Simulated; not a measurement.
**Ta(100) / 3 layers CaO / Nb(100): current against voltage**

Wanted: I(V), the biased transmission and the potential profile of Ta(100) / 3 layers CaO / Nb(100).

Calculated with an electronic-structure code; plane-wave DFT, PBE+D3(BJ), PAW files; relaxation of a short slab with its lowest layers held; PAW set soft_1, in the first sound run; inputs show where later runs differ.

## Step 1: Starting point

The cell holds 14 atoms: 4 Ta, 3 O, 3 Ca and 4 Nb. Cell: a = 3.303 Å, b = 3.303 Å, c = 34.502 Å, α = 90.0°, β = 90.0°, γ = 90.0°. It derives from CaO and Nb and Ta. Vacuum lies along c.

## Step 2: Relaxation of a short slab

The distances at the junction aren't known in advance. A short slab of four layers a side finds them cheaply; its lowest layers are held. D3(BJ) dispersion is added in case the barrier binds weakly; it also acts between the metal's atoms, where it tends to overbind.

Contents of input.yaml:

```yaml
crystal:
  lattice:
    - [3.30256, 0.0, 0.0]
    - [0.0, 3.30256, 0.0]
    - [0.0, 0.0, 34.5019492953]
  atoms:
    - { symbol: Ta, position: [0.5, 0.5, 0.1739032177] }
    - { symbol: Ta, position: [0.0, 0.0, 0.2217637019] }
    - { symbol: Ta, position: [0.5, 0.5, 0.2696241862] }
    - { symbol: Ta, position: [0.0, 0.0, 0.3174846704] }
    - { symbol: O, position: [0.0, 0.0, 0.3844388708] }
    - { symbol: Ca, position: [0.5, 0.5, 0.3844388708] }
    - { symbol: O, position: [0.5, 0.5, 0.4562565508] }
    - { symbol: Ca, position: [0.0, 0.0, 0.4562565508] }
    - { symbol: O, position: [0.0, 0.0, 0.5280742307] }
    - { symbol: Ca, position: [0.5, 0.5, 0.5280742307] }
    - { symbol: Nb, position: [0.0, 0.0, 0.5950753696] }
    - { symbol: Nb, position: [0.5, 0.5, 0.6430986375] }
    - { symbol: Nb, position: [0.0, 0.0, 0.6911219055] }
    - { symbol: Nb, position: [0.5, 0.5, 0.7391451734] }
kpoints:
  mp_grid: { grid: [8, 8, 1] }
hamiltonian:
  xc: pbe
  dispersion: d3bj
  pseudopotentials: { kind: paw, paw: { folder: soft_1 } }
scf:
  occupations: { method: fermi_dirac, width: 0.1 }
relax:
  f_tol: 0.03
  max_steps: 80
  constraints: [{ sites: [0, 1] }]
output:
  write_potential: true
  write_density: true
  volumetric_format: npy
```

Launch:

```
> dft run input.yaml --threads 4 --pin off --max-ram 15360MiB --backend cpu --events-out ev --progress --plain --runs-dir out
```

Numbers of over 12 decimals in the logs are rounded to 6 here.

The log of the run:

```text
Engine: dft, aarch64-unknown-linux-gnu
Pseudopotentials: kind: paw
Pseudopotential: Ta, paw, valence charge 13, recommended cutoff 420 eV (normal), soft_1/Ta.paw
Pseudopotential: O, paw, valence charge 6, recommended cutoff 420 eV (normal), soft_1/O.paw
Pseudopotential: Ca, paw, valence charge 10, recommended cutoff 420 eV (normal), soft_1/Ca.paw
Pseudopotential: Nb, paw, valence charge 13, recommended cutoff 420 eV (normal), soft_1/Nb.paw
Functional definition: PBE
  parameter kappa = 0.804
  parameter beta = 0.066725
  exchange = pbe_x(kappa = kappa, mu = beta*pi^2/3)
  correlation = pbe_c(beta = beta)
Crystal: 14 atoms, lattice volume = 376.309 Å³
Basis set: ecut = 420 eV, 7427 PW (Γ), exchange–correlation on 48×48×480 points (8 copies of the dense FFT grid, shifted against one another)
Bands: 92, of which v1, the nominal top of the filled ones, is band 76 counted from 1 (75 counted from 0)
Symmetry: 8 space group operations
Space group: P4mm (ITA 99), of the structure as read, at distance tolerance 7.2e-5 Å
k-points: 15 of 64
Non-local potential: Ta, projectors of the file, l = 0: 3, l = 1: 2, l = 2: 2, l = 3: 1
Non-local potential: O, projectors of the file, l = 0: 2, l = 1: 2, l = 2: 1
Non-local potential: Ca, projectors of the file, l = 0: 3, l = 1: 2, l = 2: 2
Non-local potential: Nb, projectors of the file, l = 0: 3, l = 1: 2, l = 2: 2, l = 3: 1
PAW form: soft (Blöchl's): semilocal exchange-correlation on the pseudo side does not see the compensation charge
PAW one-centre angular grid: Ta, 590 points (default); XC on 64 Gauss nodes
PAW one-centre angular grid: O, 110 points (default); XC on 64 Gauss nodes
PAW one-centre angular grid: Ca, 110 points (default); XC on 64 Gauss nodes
PAW one-centre angular grid: Nb, 590 points (default); XC on 64 Gauss nodes
Initial density: superposition of atomic densities (neutral atoms: chi_scale 0, normalization atom)
Initial wavefunctions: pseudopotential atomic-orbital guess
Functional: x = pbe(κ = 0.804, μ = 0.219515), c = pbe(β = 0.066725)
SCF iter   1: F=—  HF=-65119.128648 eV  |F-HF|=—  |Δ(HF+E_count)|=         —  Δρ=8.92e-2  dr2=3.10e2  ethr=3.10e-3  ⟨swp⟩=15.7  Hψ=8496  notcnv=0  defer=1
preconditioner: auto → LDOS  [metal: Δε(μ)=0.032 eV  Ē_g=5.752 eV  σ=0.100 eV  W_gap=0.08  n_scr=84 (ndim 8)  ℏωp=14.6 eV  f_vac=0.329  D(μ)=10.89/eV (n_scr^D=76)  β→1.0]
SCF iter   2: F=—  HF=-65124.029646 eV  |F-HF|=—  |Δ(HF+E_count)|=    4.90e0  Δρ=1.34e-1  dr2=7.85e2  ethr=3.10e-3  ⟨swp⟩=16.1  Hψ=10744  notcnv=0  defer=14  recentre
SCF iter   3: F=—  HF=-65107.729457 eV  |F-HF|=—  |Δ(HF+E_count)|=    1.63e1  Δρ=3.73e-2  dr2=6.84e1  ethr=3.10e-3  ⟨swp⟩=12.9  Hψ=6561  notcnv=0  defer=13
SCF iter   4: F=—  HF=-65105.447938 eV  |F-HF|=—  |Δ(HF+E_count)|=    2.28e0  Δρ=9.63e-3  dr2=4.42e0  ethr=3.10e-3  ⟨swp⟩=7.0  Hψ=2928  notcnv=0  defer=12
SCF iter   5: F=—  HF=-65105.351051 eV  |F-HF|=—  |Δ(HF+E_count)|=   9.69e-2  Δρ=5.08e-3  dr2=2.52e-1  ethr=2.91e-3  ⟨swp⟩=2.5  Hψ=2010  notcnv=0  defer=2
SCF iter   6: F=—  HF=-65105.372826 eV  |F-HF|=—  |Δ(HF+E_count)|=   2.18e-2  Δρ=6.76e-3  dr2=2.84e-1  ethr=1.66e-4  ⟨swp⟩=3.7  Hψ=2457  notcnv=0  defer=6
SCF iter   7: F=—  HF=-65105.343791 eV  |F-HF|=—  |Δ(HF+E_count)|=   2.90e-2  Δρ=1.80e-3  dr2=8.31e-2  ethr=1.66e-4  ⟨swp⟩=2.7  Hψ=2185  notcnv=0  defer=3
SCF iter   8: F=—  HF=-65105.340596 eV  |F-HF|=—  |Δ(HF+E_count)|=   3.20e-3  Δρ=3.72e-4  dr2=9.63e-3  ethr=5.47e-5  ⟨swp⟩=2.0  Hψ=1660  notcnv=0  defer=1
SCF iter   9: F=—  HF=-65105.340522 eV  |F-HF|=—  |Δ(HF+E_count)|=   7.31e-5  Δρ=1.74e-4  dr2=2.54e-4  ethr=6.33e-6  ⟨swp⟩=2.2  Hψ=1641  notcnv=0  defer=1
SCF iter  10: F=—  HF=-65105.340579 eV  |F-HF|=—  |Δ(HF+E_count)|=   5.62e-5  Δρ=6.89e-5  dr2=1.42e-4  ethr=1.67e-7  ⟨swp⟩=2.8  Hψ=2032  notcnv=0  defer=1
SCF iter  11: F=—  HF=-65105.340578 eV  |F-HF|=—  |Δ(HF+E_count)|=   9.52e-7  Δρ=3.35e-5  dr2=2.71e-5  ethr=9.37e-8  ⟨swp⟩=1.7  Hψ=1456  notcnv=0  defer=1
SCF iter  12: F=-65105.340577 eV  HF=-65105.340578 eV  |F-HF|=1.30e-6  |Δ(HF+E_count)|=   1.87e-7  Δρ=1.40e-5  dr2=1.79e-6  ethr=1.48e-8  ⟨swp⟩=14.2  Hψ=12975  notcnv=0
SCF 1 converged in 12 iterations: F = -65105.340577 eV  dr2 = 1.79e-6
  Residual-converged pass: ⟨swp⟩=1.1  Hψ=1442  notcnv=0  max |occ|·‖R‖ = 7.0e-9 eV (tolerance 1.0e-8 eV)  dr2=1.79e-6  dr2_onsite=3.09e-8  max |Δocc| = 6.8e-11
  greatest PAW one-centre occupation: 0.999 electrons in one spin orbital (limit 2), on the Ta atom at site 1 (counted from 0), in its partial waves of l = 0
relax step   1: F+E_penalty+E_count = -65105.34057653 eV  Δ(F+E_penalty+E_count) = +0.000e0 eV  max|allowed force component| = 9.273e-1 eV/Å  Δτ_max = 0.0000 Å  (12 SCF iters, dr2 threshold 2.25e-5 eV, accepted)
Initial density: handed on by an earlier stage of this run
Initial wavefunctions: those handed on with the density
iter 1 solved again at ethr=2.21e-3 eV; its pass at ethr=3.10e-3 eV (dr2=3.36e0 eV) is discarded
SCF iter   1: F=—  HF=-65105.647053 eV  |F-HF|=—  |Δ(HF+E_count)|=         —  Δρ=1.12e-2  dr2=3.26e0  ethr=2.21e-3  ⟨swp⟩=1.1  Hψ=5010  notcnv=0  defer=1
preconditioner: auto → LDOS  [metal: Δε(μ)=0.009 eV  Ē_g=5.827 eV  σ=0.100 eV  W_gap=0.02  n_scr=84 (ndim 8)  ℏωp=15.3 eV  f_vac=0.335  D(μ)=12.99/eV (n_scr^D=94)  β→1.0]
SCF iter   2: F=—  HF=-65105.518546 eV  |F-HF|=—  |Δ(HF+E_count)|=   1.29e-1  Δρ=4.63e-3  dr2=2.07e-1  ethr=2.15e-3  ⟨swp⟩=3.1  Hψ=2037  notcnv=0  defer=1
SCF iter   3: F=—  HF=-65105.501933 eV  |F-HF|=—  |Δ(HF+E_count)|=   1.66e-2  Δρ=1.80e-3  dr2=4.29e-2  ethr=1.36e-4  ⟨swp⟩=2.1  Hψ=2338  notcnv=0  defer=1
SCF iter   4: F=—  HF=-65105.498231 eV  |F-HF|=—  |Δ(HF+E_count)|=   3.70e-3  Δρ=7.20e-4  dr2=5.02e-3  ethr=2.82e-5  ⟨swp⟩=2.0  Hψ=1878  notcnv=0  defer=1
SCF iter   5: F=—  HF=-65105.498080 eV  |F-HF|=—  |Δ(HF+E_count)|=   1.51e-4  Δρ=5.97e-4  dr2=1.61e-3  ethr=3.30e-6  ⟨swp⟩=2.5  Hψ=1897  notcnv=0  defer=1
SCF iter   6: F=—  HF=-65105.497839 eV  |F-HF|=—  |Δ(HF+E_count)|=   2.41e-4  Δρ=2.36e-4  dr2=3.23e-4  ethr=1.06e-6  ⟨swp⟩=2.9  Hψ=1932  notcnv=0  defer=1
SCF iter   7: F=-65105.497770 eV  HF=-65105.497801 eV  |F-HF|=3.12e-5  |Δ(HF+E_count)|=   3.81e-5  Δρ=7.14e-5  dr2=5.03e-5  ethr=3.54e-8  ⟨swp⟩=12.2  Hψ=13203  notcnv=0
SCF 2 converged in 7 iterations: F = -65105.497770 eV  dr2 = 5.03e-5
relax step   2: F+E_penalty+E_count = -65105.49776963 eV  Δ(F+E_penalty+E_count) = -1.572e-1 eV  max|allowed force component| = 3.697e-1 eV/Å  Δτ_max = 0.1948 Å  (7 SCF iters, dr2 threshold 5.37e-5 eV, accepted)
SCF iter   1: F=—  HF=-65105.859255 eV  |F-HF|=—  |Δ(HF+E_count)|=         —  Δρ=1.66e-2  dr2=1.27e1  ethr=3.10e-3  ⟨swp⟩=6.3  Hψ=3741  notcnv=0
preconditioner: auto → LDOS  [metal: Δε(μ)=0.029 eV  Ē_g=5.841 eV  σ=0.100 eV  W_gap=0.07  n_scr=84 (ndim 8)  ℏωp=15.2 eV  f_vac=0.343  D(μ)=12.48/eV (n_scr^D=94)  β→1.0]
SCF iter   2: F=—  HF=-65105.609783 eV  |F-HF|=—  |Δ(HF+E_count)|=   2.49e-1  Δρ=5.42e-3  dr2=1.26e0  ethr=3.10e-3  ⟨swp⟩=2.1  Hψ=1710  notcnv=0  defer=1
SCF iter   3: F=—  HF=-65105.590577 eV  |F-HF|=—  |Δ(HF+E_count)|=   1.92e-2  Δρ=2.81e-3  dr2=6.40e-2  ethr=8.26e-4  ⟨swp⟩=2.1  Hψ=1567  notcnv=0  defer=1
SCF iter   4: F=—  HF=-65105.584989 eV  |F-HF|=—  |Δ(HF+E_count)|=   5.59e-3  Δρ=1.91e-3  dr2=2.35e-2  ethr=4.21e-5  ⟨swp⟩=2.0  Hψ=2240  notcnv=0  defer=1
SCF iter   5: F=—  HF=-65105.582459 eV  |F-HF|=—  |Δ(HF+E_count)|=   2.53e-3  Δρ=7.90e-4  dr2=4.47e-3  ethr=1.54e-5  ⟨swp⟩=2.1  Hψ=1911  notcnv=0  defer=1
SCF iter   6: F=—  HF=-65105.582262 eV  |F-HF|=—  |Δ(HF+E_count)|=   1.97e-4  Δρ=1.56e-4  dr2=3.61e-4  ethr=2.94e-6  ⟨swp⟩=2.5  Hψ=1808  notcnv=0  defer=1
SCF iter   7: F=—  HF=-65105.582250 eV  |F-HF|=—  |Δ(HF+E_count)|=   1.20e-5  Δρ=8.76e-5  dr2=8.89e-5  ethr=2.38e-7  ⟨swp⟩=2.0  Hψ=1860  notcnv=0  defer=1
SCF iter   8: F=-65105.582243 eV  HF=-65105.582244 eV  |F-HF|=9.13e-7  |Δ(HF+E_count)|=   5.71e-6  Δρ=2.40e-5  dr2=3.64e-6  ethr=5.62e-9  ⟨swp⟩=11.7  Hψ=12894  notcnv=0
SCF 3 converged in 8 iterations: F = -65105.582243 eV  dr2 = 3.64e-6
relax step   3: F+E_penalty+E_count = -65105.58224326 eV  Δ(F+E_penalty+E_count) = -8.447e-2 eV  max|allowed force component| = 2.592e-1 eV/Å  Δτ_max = 0.1926 Å  (8 SCF iters, dr2 threshold 8.54e-6 eV, accepted)
[...]
relax step   4: F+E_penalty+E_count = -65105.64726823 eV  Δ(F+E_penalty+E_count) = -6.502e-2 eV  max|allowed force component| = 1.932e-1 eV/Å  Δτ_max = 0.1931 Å  (8 SCF iters, dr2 threshold 1.07e-5 eV, accepted)
[...]
relax step   5: F+E_penalty+E_count = -65105.67451839 eV  Δ(F+E_penalty+E_count) = -2.725e-2 eV  max|allowed force component| = 5.408e-2 eV/Å  Δτ_max = 0.1581 Å  (8 SCF iters, dr2 threshold 1.83e-5 eV, accepted)
[...]
relax step   6: F+E_penalty+E_count = -65105.67772799 eV  Δ(F+E_penalty+E_count) = -3.210e-3 eV  max|allowed force component| = 4.956e-2 eV/Å  Δτ_max = 0.0818 Å  (9 SCF iters, accepted)
SCF iter   1: F=—  HF=-65105.678835 eV  |F-HF|=—  |Δ(HF+E_count)|=         —  Δρ=6.52e-4  dr2=1.99e-2  ethr=1.33e-4  ⟨swp⟩=2.0  Hψ=2093  notcnv=0
preconditioner: auto → LDOS  [metal: Δε(μ)=0.005 eV  Ē_g=5.901 eV  σ=0.100 eV  W_gap=0.01  n_scr=84 (ndim 8)  ℏωp=15.2 eV  f_vac=0.354  D(μ)=12.74/eV (n_scr^D=94)  β→1.0]
SCF iter   2: F=—  HF=-65105.678414 eV  |F-HF|=—  |Δ(HF+E_count)|=   4.22e-4  Δρ=2.68e-4  dr2=2.03e-3  ethr=1.31e-5  ⟨swp⟩=1.1  Hψ=1591  notcnv=0
SCF iter   3: F=—  HF=-65105.678378 eV  |F-HF|=—  |Δ(HF+E_count)|=   3.57e-5  Δρ=1.63e-4  dr2=2.96e-4  ethr=1.33e-6  ⟨swp⟩=2.1  Hψ=1886  notcnv=0
SCF iter   4: F=—  HF=-65105.678334 eV  |F-HF|=—  |Δ(HF+E_count)|=   4.42e-5  Δρ=3.70e-5  dr2=1.34e-5  ethr=1.95e-7  ⟨swp⟩=2.1  Hψ=2290  notcnv=0
SCF iter   5: F=—  HF=-65105.678200 eV  |F-HF|=—  |Δ(HF+E_count)|=   1.34e-4  Δρ=1.39e-5  dr2=1.57e-6  ethr=8.84e-9  ⟨swp⟩=2.9  Hψ=2680  notcnv=0
SCF iter   6: F=—  HF=-65105.678200 eV  |F-HF|=—  |Δ(HF+E_count)|=   2.44e-7  Δρ=9.54e-6  dr2=4.07e-7  ethr=1.03e-9  ⟨swp⟩=2.5  Hψ=1870  notcnv=0
SCF iter   7: F=-65105.678200 eV  HF=-65105.678200 eV  |F-HF|=4.05e-8  |Δ(HF+E_count)|=   9.91e-9  Δρ=2.90e-6  dr2=6.29e-8  ethr=6.58e-11  ⟨swp⟩=9.1  Hψ=10623  notcnv=0
SCF 7 converged in 7 iterations: F = -65105.678200 eV  dr2 = 6.29e-8
relax step   7: F+E_penalty+E_count = -65105.67819992 eV  Δ(F+E_penalty+E_count) = -4.719e-4 eV  max|allowed force component| = 2.019e-2 eV/Å  Δτ_max = 0.0089 Å  (7 SCF iters, accepted)
NSCF: frozen V_eff on 15 k-points
the band table was solved once a step of the walk had ended and its energy, with any forces and stress, was formed, with the checks that follow a solve (6466 applications of the Hamiltonian). They found nothing against the state; the energy, forces and stress were not computed again (output.eigenvalues in the input reference)
WARN: The output density's exchange-correlation potential varies sharply where the density is thin. Do not read a vacuum level from v_tot or v_xc, or from such a field of the output density. On a cell that repeats whose density bears no net charge and no dipole along the vacuum's axis use v_es (v_loc + v_h of the components); under efield.dipole_correction with no amplitude use v_es + v_field, which holds any externa [...]
SCF converged after 7 iterations
Free energy (F): -65105.678200 eV
Harris-Foulkes:  -65105.678200 eV  (|F-HF|=4.05e-8)
Internal energy: -65105.255349 eV  (E = F + TS)
E sigma→0 (E₀):  -65105.466774 eV
Entropy (-TS):   -0.422851 eV (-30.204 meV/atom)
Fermi energy:    8.104771 eV
--- Per-component energies (eV) ---
  E_band       = -2219.072311
  E_kinetic    = 4345.886096
  E_local      = -176448.076387  (includes V_loc(G=0)·N_el)
  E_nonlocal   = 766.625380
  E_hartree    = 86419.468259
  E_xc         = -2549.823177
  E_vxc        = -2492.155353  (∫ρ·V_xc dr)
  E_paw        = -48632.007247  (= ΣΔE_a)
  E_vpaw       = -1230.253272  (= ΣTr[D̂ρ^β])
  E_aug_tail   = 0.002811  (compensation charges beyond the density's cutoff)
  E_ewald      = 70998.822426
  E_disp       = -6.153510  (pairwise vdW)
  E_smearing   = -0.422851  (= −TS)
  E_closure    = -0.000000  (closes the sum)
  Σ components = -65105.678200   (vs F -65105.678200, Δ=0.00e0)
--- Forces (eV/Å), atoms counted from 1 ---
  atom   1  Ta     0.00000000    -0.00000000     0.85469112
  atom   2  Ta    -0.00000000     0.00000000    -0.88059396
  atom   3  Ta     0.00000000    -0.00000000     0.00214790
  atom   4  Ta     0.00000000     0.00000000     0.02019148
  atom   5  O      0.00000000     0.00000000     0.01539199
  atom   6  Ca    -0.00000000    -0.00000000    -0.00583461
  atom   7  O      0.00000000    -0.00000000     0.00427058
  atom   8  Ca    -0.00000000     0.00000000    -0.00309921
  atom   9  O      0.00000000     0.00000000     0.00887477
  atom  10  Ca    -0.00000000     0.00000000    -0.01290245
  atom  11  Nb    -0.00000000    -0.00000000    -0.00328708
  atom  12  Nb    -0.00000000     0.00000000    -0.00973925
  atom  13  Nb     0.00000000     0.00000000     0.00396303
  atom  14  Nb     0.00000000     0.00000000     0.00596026
  max |Σ_I F_I| component: 3.46e-5 eV/Å
--- Band table (eV; the first three rows and the last of 15) ---
  k-point 0: bands = [... 72 lower, 8.2279, 8.3581, 8.3581, 8.5288, 8.5288, 8.5310, 8.5310, 8.7169, ... 12 higher]
  k-point 1: bands = [... 72 lower, 7.9717, 7.9846, 8.1153, 8.2740, 8.5700, 8.6668, 8.7608, 8.7969, ... 12 higher]
  k-point 2: bands = [... 72 lower, 7.4231, 7.4807, 7.9759, 8.0903, 8.2769, 8.5408, 8.5731, 8.6981, ... 12 higher]
  k-point 14: bands = [... 72 lower, 7.3902, 7.3902, 7.5343, 7.5343, 8.5991, 8.5991, 9.1857, 9.1857, ... 12 higher]
--- Relaxed structure (7 steps of the walk, 7 accepted, 0 SCFs on fresh bases) ---
  F+E_penalty+E_count = -65105.67819992 eV   max|allowed force component| = 2.019e-2 eV/Å
  atoms:
    - { symbol: Ta, position: [0.500000, 0.500000, 0.1739032177] }
    - { symbol: Ta, position: [0.0, 0.0, 0.2217637019] }
    - { symbol: Ta, position: [0.500000, 0.500000, 0.269515] }
    - { symbol: Ta, position: [-8.526608158658253e-18, 0, 0.313284] }
    - { symbol: O, position: [-1.6829099471466068e-17, 0, 0.376148] }
    - { symbol: Ca, position: [0.500000, 0.500000, 0.378211] }
    - { symbol: O, position: [0.500000, 0.500000, 0.447111] }
    - { symbol: Ca, position: [-1.587029890025553e-17, 0, 0.448438] }
    - { symbol: O, position: [-2.1838694690835555e-17, 0.0, 0.517315] }
    - { symbol: Ca, position: [0.500000, 0.500000, 0.518255] }
    - { symbol: Nb, position: [-2.666428187371192e-17, 0, 0.581939] }
    - { symbol: Nb, position: [0.500000, 0.500000, 0.625342] }
    - { symbol: Nb, position: [-3.575067669411506e-17, 0, 0.673509] }
    - { symbol: Nb, position: [0.500000, 0.500000, 0.715930] }
```

Elapsed: 2 min, on 4 threads of Arm Neoverse V1, shared host; peak memory 1.2 GiB.

Relaxation path:

| step | energy less that of the first step (eV) | largest force component (eV/Å) |
| --- | --- | --- |
| 1 | 0.0000 | 0.9273 |
| 2 | -0.1572 | 0.3697 |
| 3 | -0.2417 | 0.2592 |
| 4 | -0.3067 | 0.1932 |
| 5 | -0.3339 | 0.0541 |
| 6 | -0.3372 | 0.0496 |
| 7 | -0.3376 | 0.0202 |

The run keeps the 8 symmetry operations that it works with, so distortions that break them were not tested.

The atoms that moved most (Å):

| atom | dx | dy | dz | length |
| --- | --- | --- | --- | --- |
| Nb14 | 0.000 | 0.000 | -0.801 | 0.801 |
| Nb12 | 0.000 | 0.000 | -0.613 | 0.613 |
| Nb13 | 0.000 | 0.000 | -0.608 | 0.608 |
| Nb11 | 0.000 | 0.000 | -0.453 | 0.453 |
| O9 | 0.000 | 0.000 | -0.371 | 0.371 |
| Ca10 | 0.000 | 0.000 | -0.339 | 0.339 |
| O7 | 0.000 | 0.000 | -0.316 | 0.316 |
| O5 | 0.000 | 0.000 | -0.286 | 0.286 |

Final coordinates:

```cif
data_structure
_symmetry_space_group_name_H-M 'P 1'
_symmetry_Int_Tables_number 1
_cell_length_a 3.3026
_cell_length_b 3.3026
_cell_length_c 34.5019
_cell_angle_alpha 90.000
_cell_angle_beta 90.000
_cell_angle_gamma 90.000
_cell_volume 376.31
loop_
_atom_site_label
_atom_site_type_symbol
_atom_site_fract_x
_atom_site_fract_y
_atom_site_fract_z
_atom_site_occupancy
Ta1 Ta 0.50000 0.50000 0.17390 1
Ta2 Ta 0.00000 0.00000 0.22176 1
Ta3 Ta 0.50000 0.50000 0.26951 1
Ta4 Ta 0.00000 0.00000 0.31328 1
O5 O 0.00000 0.00000 0.37615 1
Ca6 Ca 0.50000 0.50000 0.37821 1
O7 O 0.50000 0.50000 0.44711 1
Ca8 Ca 0.00000 0.00000 0.44844 1
O9 O 0.00000 0.00000 0.51731 1
Ca10 Ca 0.50000 0.50000 0.51826 1
Nb11 Nb 0.00000 0.00000 0.58194 1
Nb12 Nb 0.50000 0.50000 0.62534 1
Nb13 Nb 0.00000 0.00000 0.67351 1
Nb14 Nb 0.50000 0.50000 0.71593 1
```

This step gave:

```
free energy             : -65105.6782 eV
energy at zero smearing : -65105.4668 eV
Fermi energy            : 8.105 eV
```

The largest force component on a free atom ends at 0.020 eV/Å, under the tolerance of 0.03, after 7 steps.

[end of part 1 of 2]

[Logs are printed without paths, hosts, clocks, repeated set-up lines and the standing remarks that a program may print on its own settings, such as how far it seeks lower states.]

[Hosts, paths, dates, database ids (printed as entryN), source tags and the programs' standing remarks are cut or masked in the printed files.]
